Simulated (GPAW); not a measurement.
# Work function of 1T-FeI2 monolayer at several levels

How far do functional and basis move the work function of 1T-FeI2 monolayer?

Program: GPAW 26.7.0. Level of theory: GPAW, PAW setups; layer in a repeated cell with vacuum, relaxation of atoms and in-plane cell, in the first sound run; inputs show where later runs differ. Results are calculated unless marked as measured.

## (1) The structure

The cell holds 3 atoms: 2 I and 1 Fe. Its edges and angles: a = 3.708 Å, b = 3.708 Å, c = 17.171 Å, α = 90.0°, β = 90.0°, γ = 120.0°. Vacuum lies along c.

## (2) Relaxing the atoms

The atoms are relaxed first, since the surface dipole, and with it the work function, follows the positions of the outer layers.

Input file run.py:

```python
import json
import numpy as np
from ase import Atoms
from ase.filters import FrechetCellFilter
from ase.optimize import BFGS
from gpaw import GPAW, PW

slab = Atoms(
    ['I', 'Fe', 'I'],
    positions=[
        [1.85398, 1.07040, 7.00000],
        [0.00000, 0.00000, 8.58553],
        [-0.00000, 2.14079, 10.17105]],
    cell=[[3.70796, 0.0, 0.0], [-1.85398, 3.21119, 0.0], [0.0, 0.0, 17.1711]],
    pbc=[True, True, True],
    magmoms=[0.0, 4.0, 0.0])

slab.calc = GPAW(mode=PW(600), xc='PBE', kpts={'size': (9, 9, 1), 'gamma': True},
                 occupations={'name': 'fermi-dirac', 'width': 0.05}, nbands='160%',
                 convergence={'density': 1e-05}, maxiter=200,
                 symmetry={'tolerance': 1e-3}, txt='slab.txt')
result = {}
# The in-plane cell is free; stress needs a cell that repeats along all three vectors
path = []
opt = BFGS(FrechetCellFilter(slab, mask=[1, 1, 0, 0, 0, 1]), maxstep=0.2)
opt.attach(lambda: path.append((slab.get_potential_energy(), slab.positions.tolist(), slab.get_forces().tolist())))
result['relaxed'] = bool(opt.run(fmax=0.02, steps=45))
result['path'] = path
result['cell'] = slab.cell.tolist()
print('in-plane lattice', slab.cell.cellpar().round(4)[[0, 1, 5]])
energy = slab.get_potential_energy()
fermi = slab.calc.get_fermi_level()
v = slab.calc.get_electrostatic_potential().mean((0, 1)) - fermi
n = slab.calc.get_pseudo_density().mean((0, 1))
L = slab.cell[2, 2]
z = np.arange(len(v)) * L / len(v)
low, high = slab.positions[:, 2].min(), slab.positions[:, 2].max()
below, above = np.interp([low - 4.8, high + 4.8], z, v)
slopes = [np.interp(x, z, np.gradient(v, z)) for x in (low - 4.8, high + 4.8)]
eps = np.array([[slab.calc.get_eigenvalues(k, s) for k in range(len(slab.calc.get_ibz_k_points()))]
                for s in range(slab.calc.get_number_of_spins())]) - fermi
top, bottom = eps[eps < 0].max(), eps[eps > 0].min()
dipole = slab.get_dipole_moment()[2]
print(f'energy {energy:.4f} eV, Fermi level {fermi:.4f} eV, dipole {dipole:.5f} e A')
print(f'potential 4.8 A off the faces, from the Fermi level: lower {below:.4f} eV, upper {above:.4f} eV')
print(f'slope of the potential there: lower {slopes[0]:.5f}, upper {slopes[1]:.5f} eV/A')
print(f'nearest levels on the mesh: {top:.4f} and {bottom:.4f} eV')
print('magnetic moment', round(slab.get_magnetic_moment(), 3))
result.update(energy=energy, fermi=fermi, dipole=dipole, below=below, above=above, slopes=slopes, edges=[top, bottom],
              z=z.tolist(), v=v.tolist(), n=n.tolist(), positions=slab.positions.tolist(),
              forces=slab.get_forces(apply_constraint=False).tolist(), moments=slab.get_magnetic_moments().tolist())
json.dump(result, open('result.json', 'w'))
```

Run with:

```console
> OMP_NUM_THREADS=1 OPENBLAS_NUM_THREADS=1 python run.py
```

Output:

```text
Step          Energy          fmax
BFGS:    0      -11.852997        1.741452
BFGS:    1      -11.968850        1.501426
BFGS:    2      -12.272009        0.325241
BFGS:    3      -12.280057        0.243824
BFGS:    4      -12.285001        0.281102
BFGS:    5      -12.293423        0.286356
BFGS:    6      -12.304199        0.217568
BFGS:    7      -12.311292        0.088914
BFGS:    8      -12.312828        0.026797
BFGS:    9      -12.312882        0.003427
in-plane lattice [  4.0324   4.0324 120.    ]
energy -12.3004 eV, Fermi level -1.2113 eV, dipole -0.00053 e A
potential 4.8 A off the faces, from the Fermi level: lower 4.9405 eV, upper 4.9424 eV
slope of the potential there: lower -0.00058, upper -0.00029 eV/A
nearest levels on the mesh: -0.0302 and 0.0102 eV
magnetic moment 4.0
```

It took 8.1 min on 1 thread of INTEL XEON PLATINUM 8581C at 2.10GHz (Emerald Rapids), shared host; peak memory 0.5 GiB.

This step gave:

* dipole along the normal: -5.30e-4 e·Å
* levels nearest the Fermi level on the mesh: -0.03025, 0.01025 eV from the Fermi level
* site moments: 0.1312, 3.312, 0.1312 μB
* sum of the site moments: 3.574 μB

Table of electrostatic potential energy of an electron (without an applied field's), less the Fermi level, planar mean by z:

z (Å), electrostatic potential energy of an electron (without an applied field's), less the Fermi level, planar mean (eV) and a bar from the least value:
```
        0        4.9 ##############################
        1        4.9 ##############################
        2        4.9 ##############################
        3        4.9 ##############################
        4        4.9 ##############################
        5        4.8 ##############################
        6        1.8 #########################
        7      -15.7 
        8       -2.9 ###################
        9       -4.3 #################
       10      -13.9 ###
       11       -0.2 #######################
       12        4.7 ##############################
       13        4.9 ##############################
       14        4.9 ##############################
       15        4.9 ##############################
       16        4.9 ##############################
       17        4.9 ##############################
```

The pseudo valence density, planar mean oscillates, so the rows of the table below give means over windows of 1.05 Å about each position, cut where the curve ends. Its maxima inside the range that stand out by 2 % of the span (Å: e/Å³): 6.5: 0.273, 7.5: 0.320, 8.6: 0.613, 9.6: 0.320, 10.7: 0.273. Its minima: 7.0: 0.140, 7.9: 0.280, 9.3: 0.280, 10.2: 0.140.

Table of pseudo valence density, planar mean by z; means over each step:

z (Å), pseudo valence density, planar mean (e/Å³) and a bar:
```
     2.63      0.000 
     3.68      0.000 
     4.73      0.005 
     5.78      0.096 #######
     6.83      0.215 ###############
     7.88      0.328 ########################
     8.93      0.418 ##############################
     9.98      0.234 #################
    11.03      0.174 ############
    12.08      0.016 #
    13.13      0.001 
    14.18      0.000
```

Site moment by atom:

```tsv
atom	site moment (μB)
I1	0.13
Fe2	3.31
I3	0.13
```

The relaxation lowered the energy of the cell by 0.459 eV (energies extrapolated to zero smearing; the optimiser's log prints free energies). The largest force left on a free atom is 0.0014 eV/Å.

## (3) The slab's potential

With the geometry fixed, the planar mean of the potential gives the vacuum level on each side.

This step: GPAW, PAW setups; slab in vacuum (GPAW 26.7.0).

The cell differs from the one that the last finished run ended in (c 17.171 → 17.228 Å).

run.py, as its differences from that of step 2:

```diff
@@ -3,4 +3,2 @@
 from ase import Atoms
-from ase.filters import FrechetCellFilter
-from ase.optimize import BFGS
 from gpaw import GPAW, PW
@@ -10,22 +8,15 @@
     positions=[
-        [1.85398, 1.07040, 7.00000],
-        [0.00000, 0.00000, 8.58553],
-        [-0.00000, 2.14079, 10.17105]],
-    cell=[[3.70796, 0.0, 0.0], [-1.85398, 3.21119, 0.0], [0.0, 0.0, 17.1711]],
-    pbc=[True, True, True],
+        [2.01620, 1.16406, 7.00000],
+        [-0.00000, -0.00000, 8.61378],
+        [-0.00000, 2.32810, 10.22756]],
+    cell=[[4.03239, 0.0, 0.0], [-2.0162, 3.49215, 0.0], [0.0, 0.0, 17.2276]],
+    pbc=[True, True, False],
     magmoms=[0.0, 4.0, 0.0])
 
-slab.calc = GPAW(mode=PW(600), xc='PBE', kpts={'size': (9, 9, 1), 'gamma': True},
+slab.calc = GPAW(mode=PW(400), xc='PBE', kpts={'size': (9, 9, 1), 'gamma': True},
                  occupations={'name': 'fermi-dirac', 'width': 0.05}, nbands='160%',
                  convergence={'density': 1e-05}, maxiter=200,
+                 poissonsolver={'dipolelayer': 'xy'},
                  symmetry={'tolerance': 1e-3}, txt='slab.txt')
 result = {}
-# The in-plane cell is free; stress needs a cell that repeats along all three vectors
-path = []
-opt = BFGS(FrechetCellFilter(slab, mask=[1, 1, 0, 0, 0, 1]), maxstep=0.2)
-opt.attach(lambda: path.append((slab.get_potential_energy(), slab.positions.tolist(), slab.get_forces().tolist())))
-result['relaxed'] = bool(opt.run(fmax=0.02, steps=45))
-result['path'] = path
-result['cell'] = slab.cell.tolist()
-print('in-plane lattice', slab.cell.cellpar().round(4)[[0, 1, 5]])
 energy = slab.get_potential_energy()
```

Output:

```text
energy -12.1844 eV, Fermi level -1.2209 eV, dipole -0.00043 e A
potential 4.8 A off the faces, from the Fermi level: lower 4.9360 eV, upper 4.9423 eV
slope of the potential there: lower -0.00018, upper 0.00018 eV/A
nearest levels on the mesh: -0.0302 and 0.0102 eV
magnetic moment 4.0
```

The job ended after 28 s (1 thread; peak memory 0.25 GiB).

This step gave:

```
dipole along the normal                    : -4.32e-4 e·Å
levels nearest the Fermi level on the mesh : -0.03021, 0.01017 eV from the Fermi level
upper work function                        : 4.942 eV
lower work function                        : 4.936 eV
site moments                               : 0.1308, 3.310, 0.1308 μB
sum of the site moments                    : 3.572 μB
```

Table of electrostatic potential energy of an electron (without an applied field's), less the Fermi level, planar mean by z:

```tsv
z (Å)	electrostatic potential energy of an electron (without an applied field's), less the Fermi level, planar mean (eV)
0	4.94
1	4.94
2	4.94
3	4.94
4	4.93
5	4.78
6	2.01
7	-15.8
8	-2.86
9	-4.59
10	-13.3
11	-0.572
12	4.64
13	4.93
14	4.94
15	4.94
16	4.94
17	4.94
```

Pseudo valence density, planar mean against z:

```tsv
z (Å)	pseudo valence density, planar mean (e/Å³)
0.00	0
0.65	0
1.08	0
1.72	7.1e-7
2.37	3.2e-6
3.01	2.2e-5
3.45	7.6e-5
4.09	5.1e-4
4.74	0.00341
5.38	0.0231
5.81	0.0777
6.46	0.270
7.11	0.160
7.54	0.320
8.18	0.326
8.83	0.490
9.48	0.298
9.91	0.270
10.55	0.242
11.20	0.134
11.63	0.0429
12.27	0.00645
12.92	9.5e-4
13.57	1.4e-4
14.00	4.0e-5
14.64	6.3e-6
15.29	9.0e-7
15.94	0
16.37	0
17.01	0
```

The potential is flat to 1.8e-4 eV/Å where it is read, so the vacuum is wide enough.

## (4) Self-consistent run: xc = "RPBE"

The same geometry under RPBE, to see how far the functional moves the levels against the vacuum.

run.py, as its differences from that of step 3:

```diff
@@ -15,3 +15,3 @@
 
-slab.calc = GPAW(mode=PW(400), xc='PBE', kpts={'size': (9, 9, 1), 'gamma': True},
+slab.calc = GPAW(mode=PW(400), xc='RPBE', kpts={'size': (9, 9, 1), 'gamma': True},
                  occupations={'name': 'fermi-dirac', 'width': 0.05}, nbands='160%',
```

Output:

```text
energy -11.3752 eV, Fermi level -1.1159 eV, dipole -0.00043 e A
potential 4.8 A off the faces, from the Fermi level: lower 4.8374 eV, upper 4.8437 eV
slope of the potential there: lower -0.00019, upper 0.00019 eV/A
nearest levels on the mesh: -0.0411 and 0.0181 eV
magnetic moment 4.0
```

Elapsed: 26 s, on 1 thread; peak memory 0.25 GiB.

This step gave:

* dipole along the normal: -4.31e-4 e·Å
* levels nearest the Fermi level on the mesh: -0.04113, 0.01806 eV from the Fermi level
* upper work function: 4.844 eV
* lower work function: 4.837 eV
* site moments: 0.1285, 3.329, 0.1285 μB
* sum of the site moments: 3.586 μB

The electrostatic potential energy of an electron (without an applied field's), less the Fermi level, planar mean by z:

```tsv
z (Å)	electrostatic potential energy of an electron (without an applied field's), less the Fermi level, planar mean (eV)
0	4.84
1	4.84
2	4.84
3	4.84
4	4.83
5	4.68
6	1.91
7	-15.9
8	-3.00
9	-4.73
10	-13.4
11	-0.670
12	4.53
13	4.83
14	4.84
15	4.84
16	4.84
17	4.84
```

Table of pseudo valence density, planar mean by z:

```tsv
z (Å)	pseudo valence density, planar mean (e/Å³)
0.00	0
0.43	0
0.86	0
1.29	0
1.94	1.0e-6
2.37	3.6e-6
2.80	1.3e-5
3.23	4.4e-5
3.66	1.5e-4
4.09	5.3e-4
4.52	0.00184
4.95	0.00642
5.60	0.0428
6.03	0.134
6.46	0.270
6.89	0.151
7.32	0.270
7.75	0.298
8.18	0.326
8.83	0.490
9.26	0.279
9.69	0.320
10.12	0.161
10.55	0.242
10.98	0.210
11.41	0.0777
12.06	0.0121
12.49	0.00343
12.92	9.9e-4
13.35	2.9e-4
13.78	8.2e-5
14.21	2.4e-5
14.64	6.9e-6
15.07	2.2e-6
15.72	0
16.15	0
16.58	0
17.01	0
```

Force by atom:

```tsv
atom	x (eV/Å)	y (eV/Å)	z (eV/Å)	size
I1	0.000	0.000	-0.219	0.219
Fe2	0.000	0.000	0.000	0.000
I3	0.000	0.000	0.219	0.219
```

The upper face's work function is 4.844 eV, against 4.942 eV in the first plane-wave PBE run at this geometry.

## (5) OptPBE vdW: xc = "optPBE-vdW"

The same geometry under optPBE-vdW, to see how far the functional moves the levels against the vacuum (the van der Waals functionals take revPBE setups).

run.py, as its differences from that of step 4:

```diff
@@ -15,3 +15,3 @@
 
-slab.calc = GPAW(mode=PW(400), xc='RPBE', kpts={'size': (9, 9, 1), 'gamma': True},
+slab.calc = GPAW(mode=PW(400), xc='optPBE-vdW', kpts={'size': (9, 9, 1), 'gamma': True},
                  occupations={'name': 'fermi-dirac', 'width': 0.05}, nbands='160%',
```

Output:

```text
energy -51.5432 eV, Fermi level -1.4439 eV, dipole -0.00043 e A
potential 4.8 A off the faces, from the Fermi level: lower 5.2199 eV, upper 5.2261 eV
slope of the potential there: lower -0.00023, upper 0.00023 eV/A
nearest levels on the mesh: -0.0253 and 0.0091 eV
magnetic moment 4.0
```

Elapsed: 40 s, on 1 thread; peak memory 0.43 GiB.

This step gave:

* levels nearest the Fermi level on the mesh: -0.02534, 0.009132 eV from the Fermi level
* upper work function: 5.226 eV
* lower work function: 5.220 eV
* site moments: 0.1356, 3.295, 0.1356 μB
* sum of the site moments: 3.566 μB

The upper face's work function is 5.226 eV, against 4.942 eV in the first plane-wave PBE run at this geometry.

## (6) Self-consistent run: xc = "vdW-DF2"

The same geometry under vdW-DF2, to see how far the functional moves the levels against the vacuum (the van der Waals functionals take revPBE setups).

run.py, as its differences from that of step 5:

```diff
@@ -15,3 +15,3 @@
 
-slab.calc = GPAW(mode=PW(400), xc='optPBE-vdW', kpts={'size': (9, 9, 1), 'gamma': True},
+slab.calc = GPAW(mode=PW(400), xc='vdW-DF2', kpts={'size': (9, 9, 1), 'gamma': True},
                  occupations={'name': 'fermi-dirac', 'width': 0.05}, nbands='160%',
```

Output:

```text
energy -271.4929 eV, Fermi level -1.6450 eV, dipole -0.00043 e A
potential 4.8 A off the faces, from the Fermi level: lower 5.4877 eV, upper 5.4940 eV
slope of the potential there: lower -0.00042, upper 0.00042 eV/A
nearest levels on the mesh: -0.0175 and 0.0039 eV
magnetic moment 3.993
```

Wall time 39 s (1 thread); peak memory 0.43 GiB.

This step gave:

```yaml
levels_nearest_the_fermi_level_on_the_mesh: -0.01750, 0.003880 eV from the Fermi level
upper_work_function: 5.494 eV
lower_work_function: 5.488 eV
site_moments: 0.1405, 3.247, 0.1405 μB
sum_of_the_site_moments: 3.528 μB
```

Electrostatic potential energy of an electron (without an applied field's), less the Fermi level, planar mean against z:

```tsv
z (Å)	electrostatic potential energy of an electron (without an applied field's), less the Fermi level, planar mean (eV)
0.0	5.49
0.5	5.49
1.0	5.49
1.5	5.49
2.0	5.49
2.5	5.49
3.0	5.49
3.5	5.48
4.0	5.48
4.5	5.44
5.0	5.30
5.5	4.71
6.0	2.35
6.5	-5.77
7.0	-15.6
7.5	-7.16
8.0	-2.73
8.5	-7.26
9.0	-4.45
9.5	-3.60
10.0	-13.2
10.5	-11.6
11.0	-0.275
11.5	4.02
12.0	5.13
12.5	5.41
13.0	5.47
13.5	5.49
14.0	5.49
14.5	5.49
15.0	5.49
15.5	5.49
16.0	5.49
16.5	5.49
17.0	5.49
```

The upper face's work function is 5.494 eV, against 4.942 eV in the first plane-wave PBE run at this geometry.

## (7) Self-consistent run: xc = "revPBE"

The same geometry under revPBE, to see how far the functional moves the levels against the vacuum.

run.py, as its differences from that of step 6:

```diff
@@ -15,3 +15,3 @@
 
-slab.calc = GPAW(mode=PW(400), xc='vdW-DF2', kpts={'size': (9, 9, 1), 'gamma': True},
+slab.calc = GPAW(mode=PW(400), xc='revPBE', kpts={'size': (9, 9, 1), 'gamma': True},
                  occupations={'name': 'fermi-dirac', 'width': 0.05}, nbands='160%',
```

Output:

```text
energy -11.4520 eV, Fermi level -1.1269 eV, dipole -0.00043 e A
potential 4.8 A off the faces, from the Fermi level: lower 4.8377 eV, upper 4.8440 eV
slope of the potential there: lower -0.00019, upper 0.00019 eV/A
nearest levels on the mesh: -0.0387 and 0.0162 eV
magnetic moment 4.0
```

The job ended after 26 s (1 thread; peak memory 0.25 GiB).

Numbers from this step:

```yaml
levels_nearest_the_fermi_level_on_the_mesh: -0.03874, 0.01624 eV from the Fermi level
upper_work_function: 4.844 eV
lower_work_function: 4.838 eV
site_moments: 0.1287, 3.325, 0.1287 μB
sum_of_the_site_moments: 3.582 μB
```

The upper face's work function is 4.844 eV, against 4.942 eV in the first plane-wave PBE run at this geometry.

## (8) Self-consistent run: xc = "LDA"

The same geometry under LDA, to see how far the functional moves the levels against the vacuum.

run.py, as its differences from that of step 7:

```diff
@@ -15,3 +15,3 @@
 
-slab.calc = GPAW(mode=PW(400), xc='revPBE', kpts={'size': (9, 9, 1), 'gamma': True},
+slab.calc = GPAW(mode=PW(400), xc='LDA', kpts={'size': (9, 9, 1), 'gamma': True},
                  occupations={'name': 'fermi-dirac', 'width': 0.05}, nbands='160%',
```

Output:

```text
energy -13.6878 eV, Fermi level -1.4976 eV, dipole -0.00043 e A
potential 4.8 A off the faces, from the Fermi level: lower 5.1890 eV, upper 5.1953 eV
slope of the potential there: lower -0.00016, upper 0.00016 eV/A
nearest levels on the mesh: -0.0174 and 0.0182 eV
magnetic moment 4.0
```

It took 29 s on 1 thread; peak memory 0.24 GiB.

Numbers from this step:

```
dipole along the normal                    : -4.34e-4 e·Å
levels nearest the Fermi level on the mesh : -0.01735, 0.01816 eV from the Fermi level
upper work function                        : 5.195 eV
lower work function                        : 5.189 eV
site moments                               : 0.1378, 3.263, 0.1378 μB
sum of the site moments                    : 3.538 μB
```

Electrostatic potential energy of an electron (without an applied field's), less the Fermi level, planar mean against z:

```tsv
z (Å)	electrostatic potential energy of an electron (without an applied field's), less the Fermi level, planar mean (eV)
0.0	5.19
0.5	5.19
1.0	5.19
1.5	5.19
2.0	5.19
2.5	5.19
3.0	5.19
3.5	5.19
4.0	5.18
4.5	5.15
5.0	5.04
5.5	4.52
6.0	2.27
6.5	-5.72
7.0	-15.5
7.5	-6.93
8.0	-2.49
8.5	-7.06
9.0	-4.23
9.5	-3.36
10.0	-13.0
10.5	-11.5
11.0	-0.298
11.5	3.87
12.0	4.89
12.5	5.13
13.0	5.18
13.5	5.19
14.0	5.19
14.5	5.20
15.0	5.20
15.5	5.20
16.0	5.20
16.5	5.20
17.0	5.19
```

The upper face's work function is 5.195 eV, against 4.942 eV in the first plane-wave PBE run at this geometry.

(Part 1 of 2 ends here.)

[Logs are printed without paths, hosts, clocks, repeated set-up lines and the standing remarks that a program may print on its own settings, such as how far it seeks lower states.]

[Hosts, paths, dates, database ids (printed as entryN), source tags and the programs' standing remarks are cut or masked in the printed files.]
